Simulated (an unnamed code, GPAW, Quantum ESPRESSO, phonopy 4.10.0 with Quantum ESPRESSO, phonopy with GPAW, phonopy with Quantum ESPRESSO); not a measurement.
# LiSc (Pm-3m): converging finite-displacement phonons

Aim: how the phonons of LiSc (Pm-3m) from displaced cells move with one setting.

Method: DFT PBE, scalar-relativistic, plane waves, JTH PAW pseudopotentials (first level), in Quantum ESPRESSO 7.5.

The structure was built from a prototype and need not be the compound's stable phase.

### 1. The structure

It takes space group Pm-3m (No. 221, cubic). Conventional cell: a = 3.522 Å, b = 3.522 Å, c = 3.522 Å, α = 90.00°, β = 90.00°, γ = 90.00°. Li has 8 Sc at 3.05 Å nearest. Nearest to Sc lie 8 Li at 3.05 Å. Farther neighbours are not listed.

### 2. A probe with smearing

A cheap run with smearing and empty bands tells whether the crystal has a gap, which sets the smearing width and the k meshes later on.

This step: DFT PBE, scalar-relativistic, plane waves, PAW; PAW set soft_1 (unnamed code).

input.yaml

```yaml
crystal:
  lattice:
    - [3.52230651, 0.0, 0.0]
    - [0.0, 3.52230651, 0.0]
    - [0.0, 0.0, 3.52230651]
  atoms:
    - { symbol: Li, position: [0.0, 0.0, 0.0] }
    - { symbol: Sc, position: [0.5, 0.5, 0.5] }
kpoints:
  mp_grid: { grid: [6, 6, 6] }
hamiltonian:
  xc: pbe
  pseudopotentials: { kind: paw, paw: { folder: soft_1 } }
scf:
  occupations: { method: gaussian, width: 0.1 }
output:
  forces: true
  stress: true
  eigenvalues: true
```

On the command line:

```bash
> dft run input.yaml --threads 2 --pin off --max-ram 5120MiB --backend cpu --events-out ev --progress --plain --runs-dir out
```

Numbers of over 12 decimals in the logs are rounded to 6 here.

The log of the run:

```text
Engine: dft, aarch64-unknown-linux-gnu
Pseudopotentials: kind: paw
Pseudopotential: Li, paw, valence charge 3, recommended cutoff 420 eV (normal), soft_1/Li.paw
Pseudopotential: Sc, paw, valence charge 11, recommended cutoff 420 eV (normal), soft_1/Sc.paw
Functional definition: PBE
  parameter kappa = 0.804
  parameter beta = 0.066725
  exchange = pbe_x(kappa = kappa, mu = beta*pi^2/3)
  correlation = pbe_c(beta = beta)
Crystal: 2 atoms, lattice volume = 43.700 Å³
Basis set: ecut = 420 eV, 847 PW (Γ), exchange–correlation on 48×48×48 points (8 copies of the dense FFT grid, shifted against one another)
Bands: 11, of which v1, the nominal top of the filled ones, is band 7 counted from 1 (6 counted from 0)
Symmetry: 48 space group operations
Space group: Pm-3m (ITA 221), of the structure as read, at distance tolerance 3.5e-5 Å
k-points: 20 of 216
Non-local potential: Li, projectors of the file, l = 0: 3, l = 1: 2, l = 2: 1
[...]
E_aug_tail   = 0.000306  (compensation charges beyond the density's cutoff)
  E_ewald      = -862.138386
  E_smearing   = -0.014985  (= −TS)
  E_closure    = 0.000000  (closes the sum)
  Σ components = -2340.072295   (vs F -2340.072295, Δ=0.00e0)
--- Forces (eV/Å), atoms counted from 1 ---
  atom   1  Li    -0.00000000    -0.00000000     0.00000000
  atom   2  Sc     0.00000000     0.00000000     0.00000000
  max |Σ_I F_I| component: 4.94e-29 eV/Å
--- Stress (GPa, compression-positive) ---
       -1.079281      -0.000000       0.000000
       -0.000000      -1.079281       0.000000
        0.000000       0.000000      -1.079281
  P = ⅓ Tr σ = -1.0793 GPa (-10.793 kbar)
--- Band table (eV; the first three rows and the last of 20) ---
  k-point 0: bands = [... 3 lower, -22.9848, -22.9848, 1.1297, 5.6478, 5.6478, 8.0322, 8.0322, 8.0322]
  k-point 1: bands = [... 3 lower, -22.9827, -22.9827, 1.4520, 5.6164, 5.7480, 7.6931, 7.6931, 8.0545]
  k-point 2: bands = [... 3 lower, -22.9786, -22.9786, 2.3108, 5.1921, 5.9636, 7.1842, 7.1842, 8.0997]
  k-point 19: bands = [... 3 lower, -23.0596, -23.0596, 4.9616, 4.9616, 4.9616, 8.6687, 8.6687, 9.7677]
[key lines of the parts left out:]
SCF converged after 7 iterations
Free energy (F): -2340.072295 eV
Fermi energy:    5.625881 eV
```

The job ended after 0.87 s (2 threads of Arm Neoverse V2, shared host; peak memory 0.27 GiB; 1.1 s of CPU time).

Worked out from the results:

- pressure: -1.079 GPa
- volume per atom: 21.85 Å³
- gap on the k-mesh: 0 eV

No gap opens on this mesh, so smearing is kept; the start stands at -1.1 GPa.

### 3. Relaxing the cell, Quantum ESPRESSO PBE

A level has its own equilibrium cell, which is sought here; levels that aren't relaxed below take the first one's cell. Plane waves with JTH PAW potentials: the basis doesn't move with the atoms and converges with the cutoff.

This step: DFT PBE, scalar-relativistic, plane waves, JTH PAW pseudopotentials (Quantum ESPRESSO 7.5).

relax.py

```python
import os
import numpy as np
from ase.io import read, write
from ase.calculators.espresso import Espresso, EspressoProfile
from ase.constraints import FixSymmetry
from ase.optimize import BFGS
from ase.filters import FrechetCellFilter

def calculator(label):
    return Espresso(profile=EspressoProfile(command='mpirun -n 2 pw.x -nk 2', pseudo_dir=os.path.abspath('pseudo')), directory=label,
                    pseudopotentials={'Li': 'Li.upf', 'Sc': 'Sc.upf'}, kpts=(12, 12, 12),
                    input_data=dict(ecutwfc=68.0, ecutrho=340.0, occupations='smearing', smearing='fd', degauss=0.00735, conv_thr=1e-10,
                                    mixing_beta=0.7, electron_maxstep=200, tprnfor=True, tstress=True))

atoms = read('POSCAR')
atoms.set_constraint(FixSymmetry(atoms, symprec=1e-3))
atoms.calc = calculator('relax')
opt = BFGS(FrechetCellFilter(atoms), trajectory='relax.traj')
if not opt.run(fmax=0.002, steps=80):
    raise RuntimeError('relaxation not converged')
print('cell', atoms.cell.cellpar().round(4), 'volume per atom', round(atoms.get_volume() / len(atoms), 4))
```

POSCAR

```
Li Sc
 1.0000000000000000
     3.5223065099999999    0.0000000000000000    0.0000000000000000
     0.0000000000000000    3.5223065099999999    0.0000000000000000
     0.0000000000000000    0.0000000000000000    3.5223065099999999
 Li  Sc 
   1   1
Direct
  0.0000000000000000  0.0000000000000000  0.0000000000000000
  0.5000000000000000  0.5000000000000000  0.5000000000000000
```

On the command line:

```bash
> python relax.py
```

The log of the run:

```text
[clock times left out]
Step          Energy          fmax
BFGS:    0    -2339.869760        0.130141
BFGS:    1    -2339.870443        0.117495
BFGS:    2    -2339.873302        0.002495
BFGS:    3    -2339.873307        0.000215
cell [ 3.4894  3.4894  3.4894 90.     90.     90.    ] volume per atom 21.2433
```

Relaxation path:

| step | energy less that of the first step (eV) | volume (Å³) |
| --- | --- | --- |
| 1 | 0.0000 | 43.70 |
| 2 | -0.0007 | 43.58 |
| 3 | -0.0035 | 42.46 |
| 4 | -0.0035 | 42.49 |

| conventional cell, symmetrised | before | after | change |
| --- | --- | --- | --- |
| a (Å) | 3.522 | 3.489 | -0.9 % |
| b (Å) | 3.522 | 3.489 | -0.9 % |
| c (Å) | 3.522 | 3.489 | -0.9 % |
| volume (Å³/atom) | 21.85 | 21.24 | -2.8 % |

The relaxed structure:

```
Li Sc
1.0
     3.48940    0.00000    0.00000
     0.00000    3.48940    0.00000
     0.00000    0.00000    3.48940
Li Sc
1 1
Direct
  0.00000 0.00000 0.00000
  0.50000 0.50000 0.50000
```

Worked out from the results:

- volume per atom: 21.24 Å³

The cutoff is raised for this step, since the stress converges more slowly than the forces and a low one would shrink the cell.

### 4. Displaced cells, Quantum ESPRESSO PBE (own cell)

At the zone centre all cells move alike, so single atoms of the unit cell are moved, by 0.02 Å along the few directions that symmetry leaves unlike. A plane-wave run of another program serves as the yardstick of the series.

forces.py

```python
import os
import numpy as np
from ase.io import read, write
from ase.calculators.espresso import Espresso, EspressoProfile
from glob import glob

def calculator(label):
    return Espresso(profile=EspressoProfile(command='mpirun -n 2 pw.x -nk 2', pseudo_dir=os.path.abspath('pseudo')), directory=label,
                    pseudopotentials={'Li': 'Li.upf', 'Sc': 'Sc.upf'}, kpts=(12, 12, 12),
                    input_data=dict(ecutwfc=50.0, ecutrho=250.0, occupations='smearing', smearing='fd', degauss=0.00735, conv_thr=1e-10,
                                    mixing_beta=0.7, electron_maxstep=200, tprnfor=True, tstress=False))

forces = []
for name in sorted(glob('POSCAR-*')):
    atoms = read(name, format='vasp')
    atoms.calc = calculator(name.replace('POSCAR', 'disp'))
    forces.append(atoms.get_forces())
    print(name, 'energy', round(atoms.get_potential_energy(), 6), 'eV  largest force', round(float(abs(forces[-1]).max()), 5), 'eV/A', flush=True)
np.save('forces.npy', np.array(forces))
```

POSCAR

```
Li Sc
 1.0000000000000000
     3.4893985000000010    0.0000000000000000    0.0000000000000000
     0.0000000000000000    3.4893985000000010    0.0000000000000000
     0.0000000000000000    0.0000000000000000    3.4893985000000010
 Li  Sc 
   1   1
Direct
  0.0000000000000000  0.0000000000000000  0.0000000000000000
  0.5000000000000000  0.5000000000000000  0.5000000000000000
```

displace.py

```python
import phonopy
from phonopy.interface.calculator import read_crystal_structure, write_supercells_with_displacements

cell, info = read_crystal_structure('POSCAR', interface_mode='vasp')
ph = phonopy.Phonopy(cell, supercell_matrix=[1, 1, 1], primitive_matrix='P')
ph.generate_displacements(distance=0.02)
write_supercells_with_displacements('vasp', ph.supercell, ph.supercells_with_displacements)
ph.save('phonopy_disp.yaml')
print(len(ph.supercells_with_displacements), 'displaced supercells of', len(ph.supercell), 'atoms')
```

On the command line:

```bash
> python displace.py
> python forces.py
```

The log of the run:

```text
POSCAR-001 energy -2339.866008 eV  largest force 0.05539 eV/A
POSCAR-002 energy -2339.865997 eV  largest force 0.05586 eV/A
```

The largest force component is 0.056 eV/Å. The forces are taken at 50 Ry, well under the cutoff of the relaxation, so they carry a larger basis error.

### 5. From forces to phonons, Quantum ESPRESSO PBE (own cell)

Forces over shifts give the constants, symmetry fills in the rest, and the drift of the forces is removed so that the acoustic modes vanish at Γ.

phonons.py

```python
import numpy as np
import phonopy

ph = phonopy.load('phonopy_disp.yaml', produce_fc=False, is_nac=False)
f = np.load('forces.npy')
ph.forces = f - f.mean(axis=1, keepdims=True)
ph.produce_force_constants()
ph.symmetrize_force_constants()
ph.run_qpoints([[0, 0, 0]])
print('THz', np.round(ph.qpoints.frequencies[0], 3))
ph.set_irreps([0, 0, 0], degeneracy_tolerance=0.05)
ph.show_irreps()
```

On the command line:

```bash
> python phonons.py
```

The log of the run:

```text
THz [-0.    -0.    -0.    10.633 10.633 10.633]

-------------------------------
  Irreducible representations
-------------------------------
q-point: [0. 0. 0.]
Point group: m-3m
Point group at q-point: m-3m

Original rotation matrices:

     1         2         3         4         5         6
 --------  --------  --------  --------  --------  --------
  1  0  0  -1  0  0   0 -1  0   0  1  0  -1  0  0   1  0  0
  0  1  0   0 -1  0   1  0  0  -1  0  0   0 -1  0   0  1  0
  0  0  1   0  0 -1   0  0  1   0  0 -1   0  0  1   0  0 -1

     7         8         9        10        11        12
 --------  --------  --------  --------  --------  --------
  0  1  0   0 -1  0   1  0  0  -1  0  0   0 -1  0   0  1  0
 -1  0  0   1  0  0   0 -1  0   0  1  0  -1  0  0   1  0  0
  0  0  1   0  0 -1   0  0 -1   0  0  1   0  0 -1   0  0  1

    13        14        15        16        17        18
 --------  --------  --------  --------  --------  --------
 -1  0  0   1  0  0   0  1  0   0 -1  0   0  0  1   0  0 -1
  0  1  0   0 -1  0   1  0  0  -1  0  0   1  0  0  -1  0  0
  0  0 -1   0  0  1   0  0 -1   0  0  1   0  1  0   0 -1  0

    19        20        21        22        23        24
 --------  --------  --------  --------  --------  --------
  0  0  1   0  0 -1   0  0  1   0  0 -1   0  0  1   0  0 -1
  0 -1  0   0  1  0  -1  0  0   1  0  0   0  1  0   0 -1  0
  1  0  0  -1  0  0   0 -1  0   0  1  0  -1  0  0   1  0  0

    25        26        27        28        29        30
 --------  --------  --------  --------  --------  --------
  0  0 -1   0  0  1   0  0 -1   0  0  1   0  0 -1   0  0  1
  1  0  0  -1  0  0   0 -1  0   0  1  0  -1  0  0   1  0  0
  0 -1  0   0  1  0  -1  0  0   1  0  0   0  1  0   0 -1  0

    31        32        33        34        35        36
 --------  --------  --------  --------  --------  --------
  0  0 -1   0  0  1   0  1  0   0 -1  0   1  0  0  -1  0  0
[...]
37        38        39        40        41        42
 --------  --------  --------  --------  --------  --------
[...]
43        44        45        46        47        48
 --------  --------  --------  --------  --------  --------
[...]
Transformation matrix:

 1.000  0.000  0.000
 0.000  1.000  0.000
 0.000  0.000  1.000

Rotation matrices after transformation matrix:

     E         i        C4        S4       C4^2       sgh
 --------  --------  --------  --------  --------  --------
[...]
C4        S4       C4^2       sgh       C2        sgd
 --------  --------  --------  --------  --------  --------
[...]
C4^2       sgh       C2        sgd       C3        S6
 --------  --------  --------  --------  --------  --------
[...]
C2        sgd       C3        S6        C4        S4
 --------  --------  --------  --------  --------  --------
[...]
C3        S6        C2        sgd       C3        S6
 --------  --------  --------  --------  --------  --------
[...]
C4        S4        C3        S6        C4        S4
 --------  --------  --------  --------  --------  --------
[...]
0  1  0   0 -1  0   0  0  1   0  0 -1   0  0  1   0  0 -1
  1  0  0  -1  0  0   1  0  0  -1  0  0   0 -1  0   0  1  0

    C3        S6        C2        sgd       C3        S6
 --------  --------  --------  --------  --------  --------
  0 -1  0   0  1  0  -1  0  0   1  0  0   0 -1  0   0  1  0
  0  0  1   0  0 -1   0  0  1   0  0 -1   0  0 -1   0  0  1
 -1  0  0   1  0  0   0  1  0   0 -1  0   1  0  0  -1  0  0

    C2        sgd       C3        S6        C4        S4
 --------  --------  --------  --------  --------  --------
 -1  0  0   1  0  0   0  1  0   0 -1  0   1  0  0  -1  0  0
  0  0 -1   0  0  1   0  0 -1   0  0  1   0  0 -1   0  0  1
  0 -1  0   0  1  0  -1  0  0   1  0  0   0  1  0   0 -1  0

Character table:

  1 (  -0.000): T1u
    ( 3,   0.0) ( 3, 180.0) ( 1,   0.0) ( 1, 180.0) ( 1, 180.0) ( 1,   0.0)
    ( 1,   0.0) ( 1, 180.0) ( 1, 180.0) ( 1,   0.0) ( 1, 180.0) ( 1,   0.0)
    ( 1, 180.0) ( 1,   0.0) ( 1, 180.0) ( 1,   0.0) ( 0,   0.0) ( 0,   0.0)
    ( 1, 180.0) ( 1,   0.0) ( 0,   0.0) ( 0,   0.0) ( 1,   0.0) ( 1, 180.0)
    ( 0,   0.0) ( 0,   0.0) ( 1, 180.0) ( 1,   0.0) ( 0,   0.0) ( 0,   0.0)
    ( 1,   0.0) ( 1, 180.0) ( 0,   0.0) ( 0,   0.0) ( 1,   0.0) ( 1, 180.0)
    ( 0,   0.0) ( 0,   0.0) ( 1, 180.0) ( 1,   0.0) ( 0,   0.0) ( 0,   0.0)
    ( 1, 180.0) ( 1,   0.0) ( 0,   0.0) ( 0,   0.0) ( 1,   0.0) ( 1, 180.0)

  4 (  10.633): T1u
    ( 3,   0.0) ( 3, 180.0) ( 1,   0.0) ( 1, 180.0) ( 1, 180.0) ( 1,   0.0)
    ( 1,   0.0) ( 1, 180.0) ( 1, 180.0) ( 1,   0.0) ( 1, 180.0) ( 1,   0.0)
    ( 1, 180.0) ( 1,   0.0) ( 1, 180.0) ( 1,   0.0) ( 0,   0.0) ( 0,   0.0)
    ( 1, 180.0) ( 1,   0.0) ( 0,   0.0) ( 0,   0.0) ( 1,   0.0) ( 1, 180.0)
    ( 0,   0.0) ( 0,   0.0) ( 1, 180.0) ( 1,   0.0) ( 0,   0.0) ( 0,   0.0)
    ( 1,   0.0) ( 1, 180.0) ( 0,   0.0) ( 0,   0.0) ( 1,   0.0) ( 1, 180.0)
    ( 0,   0.0) ( 0,   0.0) ( 1, 180.0) ( 1,   0.0) ( 0,   0.0) ( 0,   0.0)
    ( 1, 180.0) ( 1,   0.0) ( 0,   0.0) ( 0,   0.0) ( 1,   0.0) ( 1, 180.0)
```

Numbers from this step:

| Property | Result |
| --- | --- |
| highest optical zone-centre mode (no LO-TO term) | 354.7 cm⁻¹ |
| lowest optical zone-centre mode | 354.7 cm⁻¹ |

No LO-TO term; unit eigenvectors of the mass-weighted matrix. The modes at Γ (shares of kinetic energy by element, %):

```
mode  frequency (cm⁻¹)  symmetry  Li %  Sc %
   1               0.0       T1u    13    87
   2               0.0       T1u    13    87
   3               0.0       T1u    13    87
   4             354.7       T1u    87    13
   5             354.7       T1u    87    13
   6             354.7       T1u    87    13
```

Displacements in mode 4 (354.7 cm⁻¹), the largest set to 1:
```
Li1  0.00  0.00  1.00
Sc2  0.00  0.00 -0.15
```

The lowest optical mode at Γ lies at 355 cm⁻¹.

### 6. Displaced cells, grid spacing 0.13 Å

On a coarse grid the energy ripples as an atom moves between points, which second derivatives magnify. Atomic orbitals (dzp) on a grid make a smaller and less complete basis than plane waves.

This step: DFT PBE, scalar-relativistic, numerical atomic orbitals (dzp), GPAW PAW setups (GPAW 26.7.0).

forces.py

```python
import os
import numpy as np
from ase.io import read, write
from gpaw import GPAW, FermiDirac
from glob import glob
from ase.parallel import parprint, world

def calculator(label):
    return GPAW(mode='lcao', basis='dzp', h=0.13, xc='PBE', kpts={'size': (12, 12, 12), 'gamma': True},
                occupations=FermiDirac(0.1), convergence={'density': 1e-7}, maxiter=200, txt=label + '.txt')

forces = []
for name in sorted(glob('POSCAR-*')):
    atoms = read(name, format='vasp')
    atoms.calc = calculator(name.replace('POSCAR', 'disp'))
    forces.append(atoms.get_forces())
    parprint(name, 'energy', round(atoms.get_potential_energy(), 6), 'eV  largest force', round(float(abs(forces[-1]).max()), 5), 'eV/A', flush=True)
if world.rank == 0:
    np.save('forces.npy', np.array(forces))
```

POSCAR is that of step 4.

displace.py is that of step 4.

On the command line:

```bash
> python displace.py
> mpirun -n 2 gpaw python forces.py
```

The log of the run:

```text

```

The run was cut off at its time limit.

The time allotted to this level ran out, so this level gives no phonons.

### 7. Displaced cells, grid spacing 0.28 Å

Edit forces.py of step 6 so:

```diff
@@ -8,3 +8,3 @@
 def calculator(label):
-    return GPAW(mode='lcao', basis='dzp', h=0.13, xc='PBE', kpts={'size': (12, 12, 12), 'gamma': True},
+    return GPAW(mode='lcao', basis='dzp', h=0.28, xc='PBE', kpts={'size': (12, 12, 12), 'gamma': True},
                 occupations=FermiDirac(0.1), convergence={'density': 1e-7}, maxiter=200, txt=label + '.txt')
```

POSCAR is that of step 6.

displace.py is that of step 6.

The log of the run:

```text
POSCAR-001 energy -5.862953 eV  largest force 0.0552 eV/A
POSCAR-002 energy -5.863006 eV  largest force 0.05521 eV/A
```

The largest force component is 0.055 eV/Å.

(Part 1 of 2 ends here.)

[Host names and launcher messages were left out of these logs when they were recorded.]

[Logs are printed without paths, hosts, clocks, repeated set-up lines and the standing remarks that a program may print on its own settings, such as how far it seeks lower states.]

[Hosts, paths, dates, database ids (printed as entryN), source tags and the programs' standing remarks are cut or masked in the printed files.]
